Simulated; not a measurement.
# Slab bands of arsenene, 3 layers

Wanted: the bands of arsenene, 3 layers, and its levels against the vacuum.

Program: an electronic-structure code. Level of theory: plane-wave DFT, PBE-D3(BJ), built-in PAW, in the first sound run; inputs show where later runs differ. Results are calculated unless marked as measured.

## 1. The structure

The cell holds 6 atoms: 6 As. Cell: a = 3.610 Å, b = 3.610 Å, c = 51.400 Å, α = 90.0°, β = 90.0°, γ = 120.0°. Vacuum lies along c.

## 2. Relaxation

The starting cell is a guess, so the in-plane lattice and the atoms are relaxed first, with the slab cut off from its images along the normal.

File input.yaml:

```yaml
crystal:
  lattice:
    - [3.61, 0.0, 0.0]
    - [-1.805, 3.1263517077, 0.0]
    - [0.0, 0.0, 51.3999999983]
  atoms:
    - { symbol: As, position: [0.6666666667, 0.3333333333, 0.4007782101] }
    - { symbol: As, position: [0.3333333333, 0.6666666667, 0.4280155642] }
    - { symbol: As, position: [0.0, 0.0, 0.486381323] }
    - { symbol: As, position: [0.6666666667, 0.3333333333, 0.513618677] }
    - { symbol: As, position: [0.3333333333, 0.6666666667, 0.5719844358] }
    - { symbol: As, position: [0.0, 0.0, 0.5992217899] }
  periodic: [true, true, false]
kpoints:
  mp_grid: { grid: [12, 12, 1] }
hamiltonian:
  xc: pbe
  dispersion: d3bj
scf:
  occupations: { method: fermi_dirac, width: 0.1 }
  convergence: { dr2_threshold: 1.0e-09 }
relax:
  f_tol: 0.01
  max_steps: 60
  cell: {}
output:
  write_potential: true
  write_density: true
  volumetric_format: npy
```

The run is started by

```
dft run input.yaml --threads 4 --pin off --max-ram 6144MiB --backend cpu --events-out ev --progress --plain --runs-dir out
```

Numbers of over 12 decimals in the logs are rounded to 6 here.

The log of the run:

```text
Warning: relax.cell: scf.convergence.dr2_threshold = 1e-9 eV is looser than the 1.47044407391e-10 eV advised for a relaxation that steers and ends on the stress (1e-10 eV for each atom of the cell: 6, times the square of relax.cell.stress_2d_tol = 0.05 N/m over 20.2 Å (the atoms' height at the walk's start and 5 Å past either face), 2.475e-2 GPa, over a crystal's default 0.05). What an SCF threshold leaves in a stress goes as its square root, and in the free energy as the threshold itself, and one threshold admits the most on a small cell: [figures from the program's tests cut] Set scf.convergence.dr2_threshold to 1.47044407391e-10 eV or tighter. [rest of the remark cut]
Engine: dft, aarch64-unknown-linux-gnu
Pseudopotentials: kind: paw
Pseudopotential: As, paw, valence charge 15, recommended cutoff 420 eV (normal), As.paw
Functional definition: PBE
  parameter kappa = 0.804
  parameter beta = 0.066725
  exchange = pbe_x(kappa = kappa, mu = beta*pi^2/3)
  correlation = pbe_c(beta = beta)
Crystal: 6 atoms, lattice volume = 580.107 Å³
Basis set: ecut = 420 eV, 11223 PW (Γ), exchange–correlation on 50×50×720 points (8 copies of the dense FFT grid, shifted against one another)
Bands: 54, of which v1, the nominal top of the filled ones, is band 45 counted from 1 (44 counted from 0)
Symmetry: 12 space group operations
Space group: P-3m1 (ITA 164), of the structure as read, at distance tolerance 8.3e-5 Å
k-points: 19 of 144
Non-local potential: As, projectors of the file, l = 0: 2, l = 1: 2, l = 2: 3, l = 3: 1
PAW form: soft (Blöchl's): semilocal exchange-correlation on the pseudo side does not see the compensation charge
PAW one-centre angular grid: As, 590 points (default); XC on 64 Gauss nodes
Initial density: superposition of atomic densities (neutral atoms: chi_scale 0, normalization atom), corrected by the library's trained network
Initial wavefunctions: pseudopotential atomic-orbital guess
Functional: x = pbe(κ = 0.804, μ = 0.219515), c = pbe(β = 0.066725)
SCF iter   1: F=—  HF=-29138.551543 eV  |F-HF|=—  |Δ(HF+E_count)|=         —  Δρ=8.23e-4  dr2=8.31e-3  ethr=1.77e-3  ⟨swp⟩=11.4  Hψ=4856  notcnv=0
preconditioner: auto → LDOS  [metal: Δε(μ)=0.193 eV  Ē_g=8.789 eV  σ=0.100 eV  W_gap=0.45  n_scr=32 (ndim 8)  ℏωp=8.4 eV  f_vac=0.729  D(μ)=0.61/eV (n_scr^D=6)  β→1.0]
SCF iter   2: F=—  HF=-29138.550218 eV  |F-HF|=—  |Δ(HF+E_count)|=   1.32e-3  Δρ=5.39e-4  dr2=1.32e-2  ethr=9.23e-6  ⟨swp⟩=3.9  Hψ=2470  notcnv=0  defer=1
SCF iter   3: F=—  HF=-29138.549271 eV  |F-HF|=—  |Δ(HF+E_count)|=   9.47e-4  Δρ=4.58e-4  dr2=9.68e-3  ethr=9.23e-6  ⟨swp⟩=2.8  Hψ=1987  notcnv=0  defer=1
SCF iter   4: F=—  HF=-29138.548290 eV  |F-HF|=—  |Δ(HF+E_count)|=   9.81e-4  Δρ=1.38e-4  dr2=7.18e-4  ethr=9.23e-6  ⟨swp⟩=2.0  Hψ=1201  notcnv=0  defer=1
SCF iter   5: F=—  HF=-29138.548126 eV  |F-HF|=—  |Δ(HF+E_count)|=   1.64e-4  Δρ=3.78e-5  dr2=6.17e-5  ethr=7.98e-7  ⟨swp⟩=3.3  Hψ=2198  notcnv=0  defer=1
SCF iter   6: F=—  HF=-29138.548136 eV  |F-HF|=—  |Δ(HF+E_count)|=   9.86e-6  Δρ=6.27e-6  dr2=1.05e-6  ethr=6.86e-8  ⟨swp⟩=2.3  Hψ=1253  notcnv=0  defer=1
SCF iter   7: F=—  HF=-29138.548143 eV  |F-HF|=—  |Δ(HF+E_count)|=   7.04e-6  Δρ=9.96e-7  dr2=6.60e-9  ethr=1.17e-9  ⟨swp⟩=3.1  Hψ=2061  notcnv=0  defer=1
SCF iter   8: F=-29138.548143 eV  HF=-29138.548143 eV  |F-HF|=2.76e-9  |Δ(HF+E_count)|=   3.37e-9  Δρ=3.70e-7  dr2=7.77e-10  ethr=1.11e-12  ⟨swp⟩=11.8  Hψ=7697  notcnv=0
SCF 1 converged in 8 iterations: F = -29138.548143 eV  dr2 = 7.77e-10
  greatest PAW one-centre occupation: 0.999 electrons in one spin orbital (limit 2), on the As atom at site 3 (counted from 0), in its partial waves of l = 2
relax step   1: F+E_penalty+E_count = -29138.54814330 eV  Δ(F+E_penalty+E_count) = +0.000e0 eV  max|allowed force component| = 2.851e-1 eV/Å  Δτ_max = 0.0000 Å  P = -0.760 N/m  Ω = 580.107 Å³  fix = [c, alpha, beta]  reactions: c +0.000 N/m  (8 SCF iters, accepted)
Crystal: 6 atoms, lattice volume = 583.183 Å³
Basis set: ecut = 420 eV, 11259 PW (Γ), exchange–correlation on 50×50×720 points (8 copies of the dense FFT grid, shifted against one another)
Initial density: handed on by an earlier stage of this run
Initial wavefunctions: those handed on with the density
iter 1 solved again at ethr=7.73e-5 eV; its pass at ethr=3.10e-3 eV (dr2=6.95e-2 eV) is discarded
SCF iter   1: F=—  HF=-29138.581716 eV  |F-HF|=—  |Δ(HF+E_count)|=         —  Δρ=5.33e-3  dr2=6.94e-2  ethr=7.73e-5  ⟨swp⟩=2.0  Hψ=5077  notcnv=0
preconditioner: auto → LDOS  [metal: Δε(μ)=0.108 eV  Ē_g=8.923 eV  σ=0.100 eV  W_gap=0.25  n_scr=32 (ndim 8)  ℏωp=8.4 eV  f_vac=0.738  D(μ)=0.90/eV (n_scr^D=8)  β→1.0]
SCF iter   2: F=—  HF=-29138.594084 eV  |F-HF|=—  |Δ(HF+E_count)|=   1.24e-2  Δρ=9.34e-4  dr2=2.50e-2  ethr=7.71e-5  ⟨swp⟩=2.2  Hψ=1485  notcnv=0
SCF iter   3: F=—  HF=-29138.592806 eV  |F-HF|=—  |Δ(HF+E_count)|=   1.28e-3  Δρ=7.38e-4  dr2=2.40e-2  ethr=2.78e-5  ⟨swp⟩=3.0  Hψ=1659  notcnv=0
SCF iter   4: F=—  HF=-29138.590196 eV  |F-HF|=—  |Δ(HF+E_count)|=   2.61e-3  Δρ=2.60e-4  dr2=2.24e-3  ethr=2.67e-5  ⟨swp⟩=2.1  Hψ=1301  notcnv=0
SCF iter   5: F=—  HF=-29138.589772 eV  |F-HF|=—  |Δ(HF+E_count)|=   4.24e-4  Δρ=7.68e-5  dr2=2.23e-4  ethr=2.48e-6  ⟨swp⟩=2.3  Hψ=1366  notcnv=0
SCF iter   6: F=—  HF=-29138.589739 eV  |F-HF|=—  |Δ(HF+E_count)|=   3.33e-5  Δρ=1.38e-5  dr2=3.66e-6  ethr=2.47e-7  ⟨swp⟩=2.6  Hψ=1358  notcnv=0
SCF iter   7: F=—  HF=-29138.589744 eV  |F-HF|=—  |Δ(HF+E_count)|=   5.65e-6  Δρ=2.75e-6  dr2=1.31e-7  ethr=4.06e-9  ⟨swp⟩=3.1  Hψ=2121  notcnv=0
SCF iter   8: F=—  HF=-29138.589744 eV  |F-HF|=—  |Δ(HF+E_count)|=   4.10e-8  Δρ=1.22e-6  dr2=1.43e-8  ethr=1.45e-10  ⟨swp⟩=3.1  Hψ=2136  notcnv=0
SCF iter   9: F=-29138.589744 eV  HF=-29138.589744 eV  |F-HF|=9.24e-10  |Δ(HF+E_count)|=   4.71e-9  Δρ=1.44e-7  dr2=1.82e-10  ethr=1.11e-12  ⟨swp⟩=8.7  Hψ=8141  notcnv=0
SCF 2 converged in 9 iterations: F = -29138.589744 eV  dr2 = 1.82e-10
relax step   2: F+E_penalty+E_count = -29138.58974422 eV  Δ(F+E_penalty+E_count) = -4.160e-2 eV  max|allowed force component| = 2.600e-1 eV/Å  Δτ_max = 0.1943 Å  P = +0.459 N/m  Ω = 583.183 Å³  energy of the carried Pulay correction = -9.595e-5 eV  fix = [c, alpha, beta]  reactions: c +0.000 N/m  (9 SCF iters, accepted)
Crystal: 6 atoms, lattice volume = 582.136 Å³
iter 1 solved again at ethr=8.54e-5 eV; its pass at ethr=3.10e-3 eV (dr2=7.69e-2 eV) is discarded
SCF iter   1: F=—  HF=-29138.627721 eV  |F-HF|=—  |Δ(HF+E_count)|=         —  Δρ=5.74e-3  dr2=7.68e-2  ethr=8.54e-5  ⟨swp⟩=2.1  Hψ=5208  notcnv=0
[...]
relax step   4: F+E_penalty+E_count = -29138.68908684 eV  Δ(F+E_penalty+E_count) = -4.960e-2 eV  max|allowed force component| = 1.002e-1 eV/Å  Δτ_max = 0.1951 Å  P = +1.386 N/m  Ω = 587.777 Å³  energy of the carried Pulay correction = -2.383e-4 eV  fix = [c, alpha, beta]  reactions: c +0.000 N/m  (9 SCF iters, accepted)
[...]
relax step   5: F+E_penalty+E_count = -29138.72755224 eV  Δ(F+E_penalty+E_count) = -3.847e-2 eV  max|allowed force component| = 2.377e-2 eV/Å  Δτ_max = 0.1963 Å  P = +1.012 N/m  Ω = 597.311 Å³  energy of the carried Pulay correction = -5.301e-4 eV  fix = [c, alpha, beta]  reactions: c +0.000 N/m  (9 SCF iters, accepted)
[...]
relax step   6: F+E_penalty+E_count = -29138.54346638 eV  Δ(F+E_penalty+E_count) = +1.841e-1 eV  max|allowed force component| = 1.457e-1 eV/Å  Δτ_max = 0.1558 Å  P = -6.407 N/m  Ω = 657.626 Å³  energy of the carried Pulay correction = -2.273e-3 eV  fix = [c, alpha, beta]  (9 SCF iters, rejected (line search))
[...]
relax step   7: F+E_penalty+E_count = -29138.73749993 eV  Δ(F+E_penalty+E_count) = -9.948e-3 eV  max|allowed force component| = 2.170e-2 eV/Å  Δτ_max = 0.0817 Å  P = +0.126 N/m  Ω = 606.215 Å³  energy of the carried Pulay correction = -7.985e-4 eV  fix = [c, alpha, beta]  reactions: c +0.000 N/m  (9 SCF iters, accepted)
[...]
relax step   8: F+E_penalty+E_count = -29138.73094907 eV  Δ(F+E_penalty+E_count) = +6.551e-3 eV  max|allowed force component| = 2.313e-1 eV/Å  Δτ_max = 0.0965 Å  P = +0.784 N/m  Ω = 608.646 Å³  energy of the carried Pulay correction = -8.710e-4 eV  fix = [c, alpha, beta]  (8 SCF iters, rejected (line search))
[...]
relax step   9: F+E_penalty+E_count = -29138.73821153 eV  Δ(F+E_penalty+E_count) = -7.116e-4 eV  max|allowed force component| = 4.243e-3 eV/Å  Δτ_max = 0.0258 Å  P = +0.016 N/m  Ω = 608.234 Å³  energy of the carried Pulay correction = -8.588e-4 eV  fix = [c, alpha, beta]  reactions: c +0.000 N/m  (8 SCF iters, accepted)
Initial wavefunctions: pseudopotential atomic-orbital guess (no wavefunctions were taken with the density)
iter 1 solved again at ethr=3.96e-7 eV; its pass at ethr=3.10e-3 eV (dr2=3.56e-4 eV) is discarded
SCF iter   1: F=—  HF=-29138.739083 eV  |F-HF|=—  |Δ(HF+E_count)|=         —  Δρ=2.56e-5  dr2=4.12e-7  ethr=3.96e-7  ⟨swp⟩=5.1  Hψ=8719  notcnv=0
eigensolver tolerance schedule: the retry pair's looser diagonalisation over-reported the residual by 864.77 of it (diagonalisation noise at 0.12 of the residual, at the tolerance the schedule requests for it); recorded, not acted on — ethr = c·dr2/N_el stays at c = 1.0e-1
preconditioner: auto → LDOS  [metal: Δε(μ)=0.109 eV  Ē_g=9.120 eV  σ=0.100 eV  W_gap=0.25  n_scr=62 (ndim 8)  ℏωp=8.2 eV  f_vac=0.764  D(μ)=0.85/eV (n_scr^D=8)  β→1.0]
SCF iter   2: F=—  HF=-29138.739245 eV  |F-HF|=—  |Δ(HF+E_count)|=   1.62e-4  Δρ=5.42e-6  dr2=1.31e-7  ethr=4.58e-10  ⟨swp⟩=4.1  Hψ=2885  notcnv=0
SCF iter   3: F=—  HF=-29138.739241 eV  |F-HF|=—  |Δ(HF+E_count)|=   3.82e-6  Δρ=1.98e-6  dr2=8.23e-9  ethr=1.46e-10  ⟨swp⟩=3.0  Hψ=2209  notcnv=0
SCF iter   4: F=—  HF=-29138.739244 eV  |F-HF|=—  |Δ(HF+E_count)|=   2.94e-6  Δρ=3.61e-7  dr2=1.44e-9  ethr=9.15e-12  ⟨swp⟩=3.3  Hψ=2307  notcnv=0
SCF iter   5: F=—  HF=-29138.739245 eV  |F-HF|=—  |Δ(HF+E_count)|=   1.95e-7  Δρ=1.92e-7  dr2=1.98e-9  ethr=1.11e-12  ⟨swp⟩=16.7  Hψ=7645  notcnv=0
SCF iter   6: F=-29138.739245 eV  HF=-29138.739245 eV  |F-HF|=1.05e-9  |Δ(HF+E_count)|=   6.67e-9  Δρ=4.02e-8  dr2=7.36e-11  ethr=1.11e-12  ⟨swp⟩=7.0  Hψ=5424  notcnv=0
SCF 10 converged in 6 iterations: F = -29138.739245 eV  dr2 = 7.36e-11
relax step  10: F+E_penalty+E_count = -29138.73924452 eV  Δ(F+E_penalty+E_count) = -1.033e-3 eV  max|allowed force component| = 4.332e-3 eV/Å  Δτ_max = 0.0000 Å  P = +0.027 N/m  Ω = 608.234 Å³  fix = [c, alpha, beta]  reactions: c +0.000 N/m  stress off target by 2.69e-2 N/m on what of the cell is left free  SCF on the basis re-selected at this cell (its energy is not comparable with the rows above)  (6 SCF iters)
basis re-selected at this cell: Δ(F+E_penalty+E_count) = -1.033e-3 eV, ΔP = +0.011 N/m vs the last step (what re-selecting the basis moved, of the pressure what is left beyond the Pulay correction that the steps carried, after the strain that the cell walked since its last selection, with what the two solves' SCF thresholds leave and, on support functions, any second-order correction that the steps lacked; it is no m [...]
WARN: The output density's exchange-correlation potential varies sharply where the density is thin. Do not read a vacuum level from v_tot or v_xc, or from such a field of the output density. On a cell that repeats whose density bears no net charge and no dipole along the vacuum's axis use v_es (v_loc + v_h of the components); under efield.dipole_correction with no amplitude use v_es + v_field, which holds any externa [...]
SCF converged after 6 iterations
Free energy (F): -29138.739245 eV
Harris-Foulkes:  -29138.739245 eV  (|F-HF|=1.05e-9)
Internal energy: -29138.711910 eV  (E = F + TS)
E sigma→0 (E₀):  -29138.725577 eV
Entropy (-TS):   -0.027335 eV (-4.556 meV/atom)
Fermi energy:    -4.233826 eV
--- Per-component energies (eV) ---
  E_band       = -2755.800497
  E_kinetic    = 614.954988
  E_local      = -591661.582170  (includes V_loc(G=0)·N_el)
  E_nonlocal   = -4024.225932
  E_hartree    = 295695.944675
  E_xc         = -475.116102
  E_vxc        = -474.807421  (∫ρ·V_xc dr)
  E_paw        = -11007.517713  (= ΣΔE_a)
  E_vpaw       = 1397.973796  (= ΣTr[D̂ρ^β])
  E_aug_tail   = 0.000044  (compensation charges beyond the density's cutoff)
  E_ewald      = 281720.886217
  E_disp       = -2.055917  (pairwise vdW)
  E_smearing   = -0.027335  (= −TS)
  E_closure    = -0.000000  (closes the sum)
  Σ components = -29138.739245   (vs F -29138.739245, Δ=0.00e0)
--- Forces (eV/Å), atoms counted from 1 ---
  atom   1  As     0.00000000    -0.00000000     0.00433215
  atom   2  As     0.00000000    -0.00000000     0.00044938
  atom   3  As     0.00000000     0.00000000     0.00400405
  atom   4  As     0.00000000    -0.00000000    -0.00400405
  atom   5  As    -0.00000000     0.00000000    -0.00044938
  atom   6  As    -0.00000000     0.00000000    -0.00433215
  max |Σ_I F_I| component: 5.20e-18 eV/Å
--- 2D stress c σ (N/m, compression-positive) ---
        0.026946       0.000000       0.000000
       -0.000000       0.026946      -0.000000
        0.000000      -0.000000       0.000000
  P = ½ c Tr σ = 0.0269 N/m
--- Band table (eV; the first three rows and the last of 19) ---
  k-point 0: bands = [... 41 lower, -5.7758, -5.7758, -5.4147, -4.4030, -4.2407, -3.1223, -3.1223, -2.3003, ... 5 higher]
  k-point 1: bands = [... 41 lower, -6.0354, -5.8505, -4.9246, -4.1245, -3.6826, -3.1164, -2.9285, -2.7774, ... 5 higher]
  k-point 2: bands = [... 41 lower, -6.3234, -6.1449, -5.3486, -4.6126, -3.6059, -2.6279, -2.5702, -2.3546, ... 5 higher]
  k-point 18: bands = [... 41 lower, -8.1107, -6.9384, -6.9384, -6.8935, -3.1072, -3.1072, -2.7472, -1.2237, ... 5 higher]
  the weakly bound empty levels are not read free of the cell's end (no_gap_told)
--- Relaxed structure (9 steps of the walk, 7 accepted, 1 SCFs on fresh bases) ---
  F+E_penalty+E_count = -29138.73924452 eV   max|allowed force component| = 4.332e-3 eV/Å   (the final SCF, on the basis selected at the relaxed cell)
  cell:  # Å, volume = 608.2342 Å³
    - [3.696481, 0.0, 0]
    - [-1.848241, 3.201247, 0]
    - [0, 0, 51.3999999983]
  atoms:
    - { symbol: As, position: [0.666667, 0.333333, 0.417970] }
    - { symbol: As, position: [0.333333, 0.666667, 0.443964] }
    - { symbol: As, position: [0, 0, 0.487199] }
    - { symbol: As, position: [0.666667, 0.333333, 0.512801] }
    - { symbol: As, position: [0.333333, 0.666667, 0.556036] }
    - { symbol: As, position: [0, 0, 0.582030] }
```

Wall time 92 s (4 threads of Arm Neoverse V1, shared host); peak memory 1.4 GiB; 6 min of CPU time.

Step by step:

```csv
step,energy less that of the first step (eV),largest force component (eV/Å),volume (Å³)
1,0.0000,0.2851,580.11
2,-0.0416,0.2600,583.18
3,-0.0913,0.1606,582.14
4,-0.1409,0.1002,587.78
5,-0.1794,0.0238,597.31
6,0.0047,0.1457,657.63
7,-0.1894,0.0217,606.21
8,-0.1828,0.2313,608.65
9,-0.1901,0.0042,608.23
10*,-0.1911,0.0043,608.23
```

Relaxation steps marked * repeat the geometry before them on a plane-wave basis chosen anew for their cell, so energy and pressure can jump there. Relaxation steps 6, 8 were tried and not accepted.

The run keeps the 12 symmetry operations that it works with, so distortions that break them were not tested.

```csv
cell as run,before,after,change
a (Å),3.610,3.696,+2.4 %
b (Å),3.610,3.696,+2.4 %
```

The atoms that moved most (Å, along periodic axes as changes of fractional coordinates times the final cell, across vacuum about the mean position):

```csv
atom,dx,dy,dz,length
As6,0.000,0.000,-0.884,0.884
As1,0.000,0.000,0.884,0.884
As2,0.000,0.000,0.820,0.820
As5,0.000,0.000,-0.820,0.820
As4,0.000,0.000,-0.042,0.042
As3,0.000,0.000,0.042,0.042
```

The relaxed structure:

```xyz
6
Lattice="3.6965 0.0000 0.0000 -1.8482 3.2012 0.0000 0.0000 0.0000 51.4000" Properties=species:S:1:pos:R:3
As    1.8482    1.0671   21.4836
As    0.0000    2.1342   22.8198
As    0.0000    0.0000   25.0420
As    1.8482    1.0671   26.3580
As    0.0000    2.1342   28.5802
As    0.0000    0.0000   29.9164
```

This step gave:

- energy at zero smearing: -29138.7256 eV

The lattice constant a goes from 3.610 to 3.696 Å.

(Part 1 of 3 ends here.)

[Logs are printed without paths, hosts, clocks, repeated set-up lines and the standing remarks that a program may print on its own settings, such as how far it seeks lower states.]

[Hosts, paths, dates, database ids (printed as entryN), source tags and the programs' standing remarks are cut or masked in the printed files.]

[Maps of the electrostatic potential energy from the program leave out the sawtooth potential of an applied field or a dipole correction, so their vacuum need not be flat; planar profiles and work functions include it.]
